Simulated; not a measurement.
# H-capped CdS nanowire along [112] (50 atoms): cheaper and dearer calculations compared, part 2 of 2

Aim: see how far forces and energy of H-capped CdS nanowire along [112] (50 atoms) move when the settings change, and what each change costs. A setting counts as converged where the r.m.s. difference of forces stays under 1 % of the r.m.s. force.

Kohn-Sham DFT, PBE, PAW (set soft_2), plane waves.

The cell: 15 Cd, 13 S and 22 H. Caps of real hydrogen don't mimic the fractional bonds of a polar compound. Beside vacuum, support functions can miss their usual error bounds without a warning.

So far. Step 9 (Support functions medium): Forces differ from the reference by 1.5 meV/Å r.m.s., 0.30 % of their size, within a tolerance of 1 %; the energy by -1.9 meV/atom. It took 90 s and 34 cycles; the reference's time can't be set against it, since the two runs asked for unlike analyses. Step 10 (Own harder PAW set (800 eV)): Forces differ from the reference by 3.8 meV/Å r.m.s., 0.78 % of their size.

**12. The reference in detail (continued)**

Electrostatic potential energy in the cb plane at fractional x = 0.401, with atoms of Cd and S and H within 0.2 Å of it. With pseudopotentials it is smooth inside the atoms' cores, unlike the true potential.

Ten even steps from '0' (-34 eV) to '9' (4 eV), each cell a mean:
```
99999999999999999999
99999999999999999999
99999999999999999999
99999999999999999999
99999999999888889999
99999999998852488999
99998888888631258899
99886322467300027899
98874100257765678889
99887655688888888899
88886211378999998888
23575100168999988642
01478877889999988621
66889999999999999876
12589999999888888841
01589999987421247730
88999999997421137888
99999999999864589999
99999999999985699999
99999999999999999999
99999999999999999999
99999999999999999999
99999999999999999999
99999999999999999999
```
Columns run along c (7.1 Å; values clipped at the 3rd and 97th percentile), rows up along b (20.6 Å). Atoms in or near the plane, at fractional coordinates: Cd at (0.67, 0.32), S at (0.00, 0.37), Cd at (0.00, 0.49), S at (0.33, 0.53), Cd at (0.33, 0.65), S at (0.67, 0.69), H at (0.67, 0.24), H at (0.67, 0.76).

Mean Löwdin charges: Cd +1.24, H -0.19, S -0.83 e (they miss 0.92 % of the electrons, so they add up to more than the cell's charge). Within 0.4 eV of the Fermi level the largest share is H s (70 % of the projected weight).

**13. Structure statistics**

These statistics describe the geometry on which the runs were made.

Normalised to the volume that the atoms fill. g(r), total and by pair (bins of 0.2 Å):

```
r (Å)  total   H-H  H-Cd   H-S  Cd-Cd   Cd-S    S-S
 1.30   1.87  2.19  0.00  6.30   0.00   0.00   0.00
 1.50   0.00  0.00  0.00  0.00   0.00   0.00   0.00
 1.70   1.96  0.00  7.38  0.00   0.00   0.00   0.00
 1.90   0.00  0.00  0.00  0.00   0.00   0.00   0.00
 2.10   0.00  0.00  0.00  0.00   0.00   0.00   0.00
 2.30   0.00  0.00  0.00  0.00   0.00   0.00   0.00
 2.50   2.66  0.00  0.00  0.00   0.00  16.95   0.00
 2.70   0.15  0.76  0.00  0.00   0.00   0.00   0.00
 2.90   0.22  0.24  0.67  0.00   0.00   0.00   0.00
 3.10   0.15  0.00  0.56  0.00   0.00   0.00   0.00
 3.30   0.81  1.03  2.31  0.00   0.00   0.00   0.00
 3.50   1.15  0.00  0.00  5.00   0.00   0.00   0.00
 3.70   0.13  0.68  0.00  0.00   0.00   0.00   0.00
 3.90   0.43  2.24  0.00  0.00   0.00   0.00   0.00
 4.10   3.17  3.17  0.00  0.75  14.45   0.00  15.95
 4.30   0.72  0.20  0.61  2.29   0.00   0.00   0.00
 4.50   1.05  0.58  3.56  0.00   0.00   0.00   0.00
 4.70   0.33  0.17  0.00  0.00   0.00   1.89   0.00
 4.90   1.33  0.32  0.00  0.14   0.00   7.90   0.00
 5.10   0.16  0.15  0.39  0.12   0.00   0.00   0.00
 5.30   0.69  0.00  0.62  2.32   0.00   0.00   0.00
 5.50   0.39  0.00  1.19  0.33   0.00   0.00   0.00
 5.70   0.30  0.06  0.67  0.00   0.87   0.00   0.50
 5.90   0.52  0.72  0.20  0.00   1.83   0.00   2.44
 6.10   0.21  0.21  0.62  0.00   0.00   0.00   0.00
 6.30   1.14  0.39  0.00  1.42   0.00   4.71   0.00
 6.50   0.23  0.27  0.54  0.15   0.00   0.00   0.00
 6.70   0.67  0.17  0.70  1.98   0.00   0.00   0.00
```

Bonds by pair of elements; cutoffs follow the first minimum of g(r), held within bounds set by covalent radii, and pairs that aren't listed don't count as bonded:

```
pair A-B  cutoff (Å)  bonds  mean length (Å)  spread (Å)  shortest (Å)  B about A  A about B
    H-Cd        2.12     15             1.69       0.026          1.65      0.682          1
     H-S         1.7      7             1.35       0.017          1.32      0.318      0.538
    Cd-S        2.98     45             2.52       0.027          2.47          3       3.46
```

How many atoms have how many bonded neighbours:

```
element  mean   1   4
     Cd     4   0  15
      H     1  22   0
      S     4   0  13
```

With the cutoffs above, all Cd atoms have 4, all H atoms have 1 and all S atoms have 4 bonded neighbours.

The surroundings of H50, which bears the longest force, nearest first, numbered as they follow in the input and with coordinates relative to it.

```
atom      x      y      z  distance (Å)  bonds  Löwdin charge (e)     Fx     Fy  Fz (eV/Å)
 H50   0.00   0.00   0.00          0.00      1              -0.27  -0.34   0.51       1.83
 H45  -0.65   0.01   1.17          1.34      1              -0.26   0.87   0.32      -1.06
Cd28   0.01  -0.57  -1.56          1.66      4               1.22   1.32   0.04      -1.02
 H49   1.42  -0.01  -2.43          2.81      1              -0.40  -0.01   0.12      -0.01
Cd24  -2.05  -0.56   1.98          2.90      4               1.21   0.23  -0.66       0.05
 S25  -2.07   0.25  -2.78          3.48      4              -0.63  -0.14  -0.03       0.22
 S27   0.05  -3.09  -1.60          3.48      4              -0.63  -1.25   0.21       0.00
 H46  -2.03   1.59  -2.79          3.80      1               0.19   0.02   0.23       0.05
 H48   1.11  -3.53  -0.95          3.82      1               0.21   0.71  -0.26       0.52
 S17  -4.08   0.28   0.76          4.16      4              -0.62   0.01   0.37      -0.05
 S23  -1.99  -3.10   1.98          4.18      4              -1.08  -0.77   0.58       0.15
```

The column of bonds counts only the pairs H-Cd within 2.12 Å, H-S within 1.70 Å, Cd-S within 2.98 Å; other neighbours, such as metal atoms beside each other in a compound, aren't counted, and periodic images can show an atom twice.

**14. Outcome**

```yaml
free_energy_per_atom: -2717.7471 eV/atom
r_m_s_force_component: 0.4858 eV/Å
wall_time_of_the_9_dft_runs: 8.7 min
```

Tightening the reference moves its forces by 0.25 % with a cutoff of 600 eV and 4.0e-4 % with the preset high at the same cutoff, within the tolerance. No finished run tests a denser k-mesh on its own, so convergence there is open, and in a cell without a clear gap sampling can be the largest error. Of the other numerical variants, support functions medium (0.30 %) stays within 1 % of the reference; Γ point alone (12 %) and cutoff 200 eV (39 %) lie over 1 %. Among the changes of functional, dispersion, potentials or spin set against this reference, functional BLYP moves the forces most, by 90 meV/Å r.m.s. (18 %). At 50 atoms the run with support functions medium takes roughly 2.5 times the time of plane waves (whose run also made extra analyses, so the like-for-like ratio is larger), in 34 SCF cycles against 26. Differences between support functions and plane waves include what basis error the plane-wave run still has.

4 levels are partly filled by over 2 % (on the run's k-points), and the list of levels jumps by 1.00 eV between +0.26 and +1.25 eV: the Fermi level sits among few, sparse states, as at a band edge, among defect levels or in a metal whose levels bunch into shells on a coarse mesh. With the cutoffs above, all Cd atoms have 4, all H atoms have 1 and all S atoms have 4 bonded neighbours.

What to keep in mind: The geometry was built by rule and isn't relaxed at this level: its force components are 0.49 eV/Å r.m.s.

Wall times in the study that this comes from, which may hold more runs than are used here (Cd15H22S13, 50 atoms), all on 8 threads of Intel Xeon 6975P-C (Granite Rapids), shared host:

| run | level | k-mesh | cutoff | runs | wall time |
| --- | --- | --- | --- | --- | --- |
| SCF and DOS | PBE | 1×1×2 | 420 eV | 2 | 35 to 36 s each |
| SCF and DOS (altered settings) | PBE | 1×1×1 | 420 eV | 1 | 20 s |
| SCF and DOS | BLYP | 1×1×2 | 420 eV | 1 | 36 s |
| SCF and DOS (altered settings) | PBE | 1×1×2 | 200 eV | 1 | 15 s |
| SCF and DOS | r2SCAN | 1×1×2 | 500 eV | 1 | 95 s |
| SCF and DOS | PBE | 1×1×2 | 600 eV | 1 | 65 s |
| SCF | PBE, medium-accuracy support functions | 1×1×2 | 420 eV | 1 | 90 s |
| SCF and DOS | PBE | 1×1×2 | 800 eV | 1 | 2.2 min |

[Logs are printed without paths, hosts, clocks, repeated set-up lines and the standing remarks that a program may print on its own settings, such as how far it seeks lower states.]

[Hosts, paths, dates, database ids (printed as entryN), source tags and the programs' standing remarks are cut or masked in the printed files.]
